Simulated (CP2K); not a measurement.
# Near-edge X-ray absorption of water tetramer by TDDFT

Where do the core excitations of water tetramer lie (O K edge), and which settings decide that?

Main program and level: CP2K 2026.2; linear-response TDDFT with core-valence separation, all-electron GAPW.

### Step 1. Starting point

Bond lengths: O1–H5 0.991 Å, O1–H6 0.972 Å, O2–H7 0.972 Å, O2–H8 0.991 Å, O3–H9 0.972 Å, O3–H10 0.991 Å, O4–H11 0.972 Å, O4–H12 0.991 Å. Angles: H5–O1–H6 100.0°, H7–O2–H8 100.1°, H9–O3–H10 100.1°, H11–O4–H12 100.1°.

### Step 2. Geometry

The start structure is a rough guess, built from the bonding pattern.

run.inp reads:

```
&GLOBAL
  PROJECT mol
  RUN_TYPE GEO_OPT
  PRINT_LEVEL LOW
  PREFERRED_DIAG_LIBRARY SCALAPACK
&END GLOBAL
&MOTION
  &GEO_OPT
    OPTIMIZER BFGS
    MAX_ITER 160
    MAX_FORCE 1.0E-3
    RMS_FORCE 6.0E-4
    MAX_DR 2.0E-2
    RMS_DR 1.0E-2
  &END GEO_OPT
&END MOTION
&FORCE_EVAL
  &DFT
    BASIS_SET_FILE_NAME BASIS_MOLOPT_UZH
    POTENTIAL_FILE_NAME POTENTIAL_UZH
    CHARGE 0
    &MGRID
      CUTOFF 320
      REL_CUTOFF 40
    &END MGRID
    &SCF
      EPS_SCF 1.0E-6
      MAX_SCF 60
    &END SCF
    &XC
      &XC_FUNCTIONAL PBE
      &END XC_FUNCTIONAL
    &END XC
  &END DFT
  &SUBSYS
    &CELL
      ABC 12 12 12
      PERIODIC XYZ
    &END CELL
    &TOPOLOGY
      &CENTER_COORDINATES
      &END CENTER_COORDINATES
    &END TOPOLOGY
    &COORD
      O    -0.836600    0.888800   -1.480900
      O     1.269100    1.432400    0.143900
      O     0.886400   -0.929800    1.425700
      O    -1.318800   -1.391300   -0.088700
      H    -1.097100    0.051900   -1.018000
      H    -1.455600    0.868000   -2.230000
      H     1.539300    2.338700   -0.080400
      H     0.529900    1.306700   -0.504400
      H     1.662600   -1.038900    2.000400
      H     1.089500   -0.045700    1.026400
      H    -1.746300   -2.167800    0.310000
      H    -0.522300   -1.313000    0.496000
    &END COORD
    &KIND O
      BASIS_SET TZV2P-MOLOPT-PBE-GTH-q6
      POTENTIAL GTH-PBE-q6
    &END KIND
    &KIND H
      BASIS_SET TZV2P-MOLOPT-PBE-GTH-q1
      POTENTIAL GTH-PBE-q1
    &END KIND
  &END SUBSYS
&END FORCE_EVAL
```

Started as:

```
$ OMP_NUM_THREADS=2 cp2k.psmp -i run.inp -o run.out
```

Numbers of over 12 decimals in the logs are rounded to 6 here.

The program printed:

```text
 [... set-up and first SCF ...]
    12 DIIS/Diag.  0.13E-05    0.7     0.00000078       -68.9168882059 -2.08E-10
  *** SCF run converged in    12 steps ***
  Electronic density on regular grids:        -31.9999999895        0.0000000105
  Core density on regular grids:               31.9999999990       -0.0000000010
  Total charge density on r-space grids:        0.0000000094
  Total charge density g-space grids:           0.0000000094
  Overlap energy of the core charge distribution:               1.22957e-07
[...]
Total charge density on r-space grids:        0.0000001427
  Total charge density g-space grids:           0.0000001427
  Overlap energy of the core charge distribution:               1.13825e-07
  Self energy of the core charge distribution:               -177.417095
  Core Hamiltonian energy:                                     51.655796
  Hartree energy:                                              73.766330
  Exchange-correlation energy:                                -16.936750
  Total energy:                                               -68.931718
 ENERGY| Total FORCE_EVAL ( QS ) energy [hartree]            -68.931718
```

Run time: 4.9 min. Hardware: 2 threads of Arm Neoverse V2, shared host; peak memory 0.97 GiB; 9.1 min of CPU time.

The optimisation converged. Bond lengths (Å): O–H 0.970 to 1.004.

### Step 3. O K edge, PBEh(45%), aug-cc-pVDZ

These atoms are excited: O1 (bonded to 2 H, gives 1 H bond, takes 1), O2 (bonded to 2 H, gives 1 H bond, takes 1), O3 (bonded to 2 H, gives 1 H bond, takes 1) and O4 (bonded to 2 H, gives 1 H bond, takes 1).

run.inp reads:

```
&GLOBAL
  PROJECT mol
  RUN_TYPE ENERGY
  PRINT_LEVEL LOW
  PREFERRED_DIAG_LIBRARY SCALAPACK
&END GLOBAL
&FORCE_EVAL
  &DFT
    BASIS_SET_FILE_NAME EMSL_BASIS_SETS
    POTENTIAL_FILE_NAME POTENTIAL
    AUTO_BASIS RI_XAS MEDIUM
    CHARGE 0
    &MGRID
      CUTOFF 300
      REL_CUTOFF 50
      NGRIDS 5
    &END MGRID
    &QS
      METHOD GAPW
    &END QS
    &POISSON
      PERIODIC NONE
      PSOLVER WAVELET
    &END POISSON
    &SCF
      SCF_GUESS ATOMIC
      EPS_SCF 1.0E-07
      MAX_SCF 60
    &END SCF
    &XC
      &XC_FUNCTIONAL
        &HYB_GGA_XC_PBEH
          _BETA 0.45
        &END HYB_GGA_XC_PBEH
      &END XC_FUNCTIONAL
      &HF
        FRACTION 0.45
        &MEMORY
          MAX_MEMORY 4800
        &END MEMORY
      &END HF
    &END XC
    &XAS_TDP
      &DONOR_STATES
        DEFINE_EXCITED BY_INDEX
        ATOM_LIST 1 2 3 4
        STATE_TYPES 1s 1s 1s 1s
        N_SEARCH 4
        LOCALIZE
      &END DONOR_STATES
      TAMM_DANCOFF T
      N_EXCITED 24
      GRID O 150 200
      &KERNEL
        RI_REGION 3
        &XC_FUNCTIONAL
          &HYB_GGA_XC_PBEH
            _BETA 0.45
          &END HYB_GGA_XC_PBEH
        &END XC_FUNCTIONAL
        &EXACT_EXCHANGE
          FRACTION 0.45
        &END EXACT_EXCHANGE
      &END KERNEL
    &END XAS_TDP
    &LOCALIZE
    &END LOCALIZE
  &END DFT
  &SUBSYS
    &CELL
      ABC 12 12 12
      PERIODIC NONE
    &END CELL
    &TOPOLOGY
      &CENTER_COORDINATES
      &END CENTER_COORDINATES
    &END TOPOLOGY
    &COORD
      O    -0.885158    0.823892   -1.482626
      O     1.243062    1.442932    0.113126
      O     0.892667   -0.867605    1.451070
      O    -1.246044   -1.404340   -0.060911
      H    -1.120455   -0.036728   -1.023126
      H    -0.742608    0.591859   -2.413907
      H     1.069826    2.298155    0.537917
      H     0.498578    1.320021   -0.546390
      H     1.681513   -1.413408    1.306900
      H     1.112031    0.024398    1.049153
      H    -2.033793   -1.471817    0.501312
      H    -0.469620   -1.307358    0.567482
    &END COORD
    &KIND O
      BASIS_SET aug-cc-pVDZ
      POTENTIAL ALL
    &END KIND
    &KIND H
      BASIS_SET aug-cc-pVDZ
      POTENTIAL ALL
    &END KIND
  &END SUBSYS
&END FORCE_EVAL
```

The program printed:

```text
[banner, memory and clock lines left out]
 [... set-up lines ...]
 [... banner ...]
 TOTAL NUMBERS AND MAXIMUM NUMBERS
  Total number of            - Atomic kinds:                                   2
                             - Atoms:                                         12
                             - Shell sets:                                    72
                             - Shells:                                        76
                             - Primitive Cartesian functions:                124
                             - Cartesian basis functions:                    172
                             - Spherical basis functions:                    164
  Maximum angular momentum of the orbital basis functions:                     2
 SCF PARAMETERS         Density guess:                                    ATOMIC
                        max_scf:                                              60
                        max_scf_history:                                       0
                        max_diis:                                              4
                        eps_scf:                                        1.00E-07
                        eps_scf_history:                                0.00E+00
                        eps_diis:                                       1.00E-01
                        eps_eigval:                                     1.00E-05
                        level_shift [a.u.]:                             0.000000
                        Mixing method:                           DIRECT_P_MIXING
                        No outer SCF
 Extrapolation method: initial_guess
 Number of electrons:                                                         40
 Number of occupied orbitals:                                                 20
 Number of molecular orbitals:                                                20
 Number of orbital functions:                                                164
 Number of independent orbital functions:                                    164
 SCF WAVEFUNCTION OPTIMIZATION
  Step     Update method      Time    Convergence         Total energy    Change
     1 P_Mix/Diag. 0.40E+00    6.5     0.41478284      -305.4436559944 -3.05E+02
     2 P_Mix/Diag. 0.40E+00    1.7     0.25368764      -305.3585012321  8.52E-02
     3 P_Mix/Diag. 0.40E+00    1.7     0.15615625      -305.3679790772 -9.48E-03
     4 P_Mix/Diag. 0.40E+00    1.7     0.09633614      -305.4002912888 -3.23E-02
     5 DIIS/Diag.  0.52E-02    1.7     0.06180174      -305.4296899678 -2.94E-02
     6 DIIS/Diag.  0.21E-02    1.7     0.00241888      -305.4887678434 -5.91E-02
     7 DIIS/Diag.  0.58E-02    1.7     0.00396937      -305.4887041649  6.37E-05
     8 DIIS/Diag.  0.16E-03    1.7     0.00022193      -305.4887795825 -7.54E-05
     9 DIIS/Diag.  0.15E-03    1.7     0.00006791      -305.4887796354 -5.28E-08
    10 DIIS/Diag.  0.11E-04    1.7     0.00000441      -305.4887796634 -2.80E-08
    11 DIIS/Diag.  0.11E-04    1.6     0.00000435      -305.4887796636 -1.83E-10
    12 DIIS/Diag.  0.51E-05    1.7     0.00000162      -305.4887796636 -5.38E-11
    13 DIIS/Diag.  0.17E-05    1.6     0.00000055      -305.4887796636 -7.62E-12
    14 DIIS/Diag.  0.34E-06    1.6     0.00000014      -305.4887796636 -8.53E-13
    15 DIIS/Diag.  0.24E-06    1.6     0.00000006      -305.4887796636  0.00E+00
  *** SCF run converged in    15 steps ***
  Electronic density on regular grids:        -32.5149606874        7.4850393126
  Core density on regular grids:               40.0000000000       -0.0000000000
  Hard and soft densities (Lebedev):         -150.8598693804     -143.3748287577
  Total Rho_soft + Rho1_hard - Rho1_soft      -40.0000013101
  Total charge density (r-space):              -0.0000013101
  Total Rho_soft + Rho0_soft (g-space):        -0.0000014077
  Overlap energy of the core charge distribution:               1.90631e-07
  Self energy of the core charge distribution:               -302.924273
  Core Hamiltonian energy:                                    -21.764244
  Hartree energy:                                              88.300685
  Exchange-correlation energy:                                -10.163550
  Hartree-Fock Exchange energy:                               -16.061327
  GAPW| Exc from hard and soft atomic rho1:                   -10.778920
  GAPW| local Eh = 1 center integrals:                        -32.097151
  Total energy:                                              -305.488780
  !===========================================================================!
  !                              XAS TDP                                      !
  !    Starting TDDFPT driven X-rays absorption spectroscopy calculations     !
  !===========================================================================!
  # Create and initialize the XAS_TDP environment
 LOCALIZE| The spread relative to a set of orbitals is computed
 LOCALIZE| Orbitals to be localized: Those with index between          1 and        4
 LOCALIZE| Spread defined by the Berry phase operator
 LOCALIZE| Optimal unitary transformation generated by Jacobi algorithm
  XAS_TDP| Reference calculation: Restricted Closed-Shell Kohn-Sham
  XAS_TDP| Tamm-Dancoff Approximation (TDA): On
  XAS_TDP| Transition Dipole Representation: VELOCITY
  XAS_TDP| EPS_PGF_XAS: 1.0E-05 (= EPS_PGF_ORB)
  XAS_TDP| EPS_FILTER: 1.0E-10
  XAS_TDP| Radial Grid(s) Info: Kind,  na,  nr
                                   O, 150, 200
  XAS_TDP| RI Region's Radius:  3.00 Ang
  XAS_TDP| XC Kernel Functional(s) used for the kernel:
 [... set-up lines ...]
  XAS_TDP| Exact Exchange Kernel: Yes
  EXACT_EXCHANGE| Scale: 0.450
  EXACT_EXCHANGE| Potential : Coulomb
  EXACT_EXCHANGE| EPS_SCREENING: 1.0E-08
  XAS_TDP| Overlap matrix occupation:  1.00
  # Localizing core orbitals for better identification
    Spread Functional     sum_in -w_i ln(|z_in|^2)    sum_in w_i(1-|z_in|^2)
                          sum_in w_i(1-|z_in|^2)/n
    Initial Spread (Berry) :                 0.2147422582        0.2145948126
                                             0.0536487031
    Localization by iterative Jacobi rotation
    Localization  for spin   1 converged in      2 iterations
    Spread Functional     sum_in -w_i ln(|z_in|^2)    sum_in w_i(1-|z_in|^2)
                          sum_in w_i(1-|z_in|^2)/n
    Total Spread (Berry) :                   0.2139132157        0.2137669086
                                             0.0534417272
  # Diagonalize localized MOs wrt the KS matrix in the subspace of each excited
    atom for better donor state identification.
  # Assign the relevant subset of the    4  lowest energy MOs to excited atoms
                    Associated    Associated        Distance to   MO spread (Ang^2)
  Spin  MO index    atom index     atom kind    MO center (Ang)   -w_i ln(|z_ij|^2)
     1         1             2             O          1.012E-04           1.498E-02
     1         2             3             O          1.010E-04           1.498E-02
     1         3             4             O          9.984E-05           1.498E-02
     1         4             1             O          1.013E-04           1.498E-02
  # Integrating the xc kernel on the atomic grids ...
      Excited atom, natoms in RI_REGION:
                 1                    7
                 2                    6
                 3                    7
                 4                    7
  # Computing the RI 3-center Coulomb integrals ...
  # Computing the RI 3-center Exchange integrals for batch    1(/   2) of 2 atoms of kind: O
  # Start of calculations for donor state of type 1s for atom   2 of kind O
    The following localized MO(s) have been associated with the donor state(s)
    based on the overlap with the components of a minimal STO basis:
                                             Spin   MO index     overlap(sum)
                                                1          1          0.99763
    The next best overlap for spin 1 is 0.00000 for MO with index    1
    Mulliken population analysis retricted to the associated MO(s) yields:
                                                  Spin  MO index     charge
                                                     1         1      0.998
    Calculations done:
    First singlet XAS excitation energy (eV):                530.052148
  # Start of calculations for donor state of type 1s for atom   3 of kind O
    The following localized MO(s) have been associated with the donor state(s)
    based on the overlap with the components of a minimal STO basis:
                                             Spin   MO index     overlap(sum)
                                                1          2          0.99764
    The next best overlap for spin 1 is 0.00000 for MO with index    1
    Mulliken population analysis retricted to the associated MO(s) yields:
                                                  Spin  MO index     charge
                                                     1         2      0.998
    Calculations done:
    First singlet XAS excitation energy (eV):                530.041635
  # Computing the RI 3-center Exchange integrals for batch    2(/   2) of 2 atoms of kind: O
  # Start of calculations for donor state of type 1s for atom   1 of kind O
    The following localized MO(s) have been associated with the donor state(s)
    based on the overlap with the components of a minimal STO basis:
                                             Spin   MO index     overlap(sum)
                                                1          4          0.99765
    The next best overlap for spin 1 is 0.00000 for MO with index    1
    Mulliken population analysis retricted to the associated MO(s) yields:
                                                  Spin  MO index     charge
                                                     1         4      0.998
    Calculations done:
    First singlet XAS excitation energy (eV):                529.947773
  # Start of calculations for donor state of type 1s for atom   4 of kind O
    The following localized MO(s) have been associated with the donor state(s)
    based on the overlap with the components of a minimal STO basis:
                                             Spin   MO index     overlap(sum)
                                                1          3          0.99762
    The next best overlap for spin 1 is 0.00000 for MO with index    1
    Mulliken population analysis retricted to the associated MO(s) yields:
                                                  Spin  MO index     charge
                                                     1         3      0.998
    Calculations done:
    First singlet XAS excitation energy (eV):                529.999490
  !===========================================================================!
  !     End of TDDFPT driven X-rays absorption spectroscopy calculations      !
  !===========================================================================!
 ENERGY| Total FORCE_EVAL ( QS ) energy [hartree]           -305.488780
```

It took 42 s on 2 threads; peak memory 1.4 GiB.

164 basis functions. The leading line of an atom is its first one with 35 % of the strongest within 2.5 eV of its lowest line over the strength cut. The first lines with a strength over 0.0015, states within 0.01 eV together:

```csv
atom,energy (eV),states,"strength, one atom"
"O1 (bonded to 2 H, gives 1 H bond, takes 1)",529.95,1,0.0137
,531.46,1,0.0077
,531.82,1,0.0059
,532.25,1,0.0034
,532.91,1,0.0033
,533.08,1,0.0072
,533.20,1,0.0028
"O2 (bonded to 2 H, gives 1 H bond, takes 1)",530.05,1,0.0139
,531.62,1,0.0082
,531.99,1,0.0066
,532.42,1,0.0036
,533.06,1,0.0031
,533.22,1,0.0074
,533.32,1,0.0040
"O3 (bonded to 2 H, gives 1 H bond, takes 1)",530.04,1,0.0140
,531.60,1,0.0081
,531.95,1,0.0061
,532.39,1,0.0036
,533.03,1,0.0033
,533.19,1,0.0064
,533.33,1,0.0031
"O4 (bonded to 2 H, gives 1 H bond, takes 1)",530.00,1,0.0140
,531.54,1,0.0077
,531.91,1,0.0057
,532.32,1,0.0034
,532.99,1,0.0034
,533.15,1,0.0068
,533.28,1,0.0029
```

On this uncorrected scale the thresholds (GW2X ionisation energy less its shift, from the run below) lie at O1 532.9, O2 533.1, O3 533.1 and O4 533.0 eV; lines above them are discretised continuum.

Broadened with Gaussians of full width 0.5 eV, alike atoms added (oscillator strength per eV; rows of zeros left out):

| E (eV) | sum | O1 | O2 | O3 |
| --- | --- | --- | --- | --- |
| 529.50 | 0.006 | 0.003 | 0.001 | 0.001 |
| 529.75 | 0.050 | 0.017 | 0.009 | 0.010 |
| 530.00 | 0.102 | 0.025 | 0.025 | 0.026 |
| 530.25 | 0.056 | 0.009 | 0.017 | 0.016 |
| 530.50 | 0.008 | 0.001 | 0.003 | 0.003 |
| 531.00 | 0.003 | 0.001 | 0.000 | 0.000 |
| 531.25 | 0.023 | 0.009 | 0.003 | 0.004 |
| 531.50 | 0.063 | 0.018 | 0.014 | 0.015 |
| 531.75 | 0.072 | 0.017 | 0.019 | 0.019 |
| 532.00 | 0.056 | 0.011 | 0.016 | 0.015 |
| 532.25 | 0.038 | 0.008 | 0.011 | 0.010 |
| 532.50 | 0.024 | 0.005 | 0.007 | 0.007 |
| 532.75 | 0.028 | 0.010 | 0.005 | 0.006 |
| 533.00 | 0.073 | 0.022 | 0.016 | 0.016 |
| 533.25 | 0.088 | 0.019 | 0.025 | 0.022 |
| 533.50 | 0.062 | 0.014 | 0.017 | 0.016 |
| 533.75 | 0.070 | 0.018 | 0.017 | 0.018 |
| 534.00 | 0.068 | 0.015 | 0.019 | 0.019 |
| 534.25 | 0.063 | 0.014 | 0.019 | 0.017 |
| 534.50 | 0.110 | 0.028 | 0.030 | 0.027 |
| 534.75 | 0.093 | 0.025 | 0.022 | 0.021 |
| 535.00 | 0.062 | 0.016 | 0.014 | 0.015 |
| 535.25 | 0.059 | 0.013 | 0.015 | 0.015 |
| 535.50 | 0.057 | 0.015 | 0.014 | 0.014 |
| 535.75 | 0.060 | 0.017 | 0.013 | 0.015 |
| 536.00 | 0.078 | 0.023 | 0.016 | 0.019 |
| 536.25 | 0.075 | 0.018 | 0.019 | 0.020 |
| 536.50 | 0.039 | 0.007 | 0.011 | 0.011 |
| 536.75 | 0.020 | 0.005 | 0.005 | 0.005 |
| 537.00 | 0.024 | 0.007 | 0.005 | 0.006 |
| 537.25 | 0.030 | 0.006 | 0.007 | 0.008 |

(Part 1 of 2 ends here.)

[Banner, clock and machine lines of the logs are left out without a mark of their own.]

[Logs are printed without paths, hosts, clocks, repeated set-up lines and the standing remarks that a program may print on its own settings, such as how far it seeks lower states.]

[Hosts, paths, dates, database ids (printed as entryN), source tags and the programs' standing remarks are cut or masked in the printed files.]
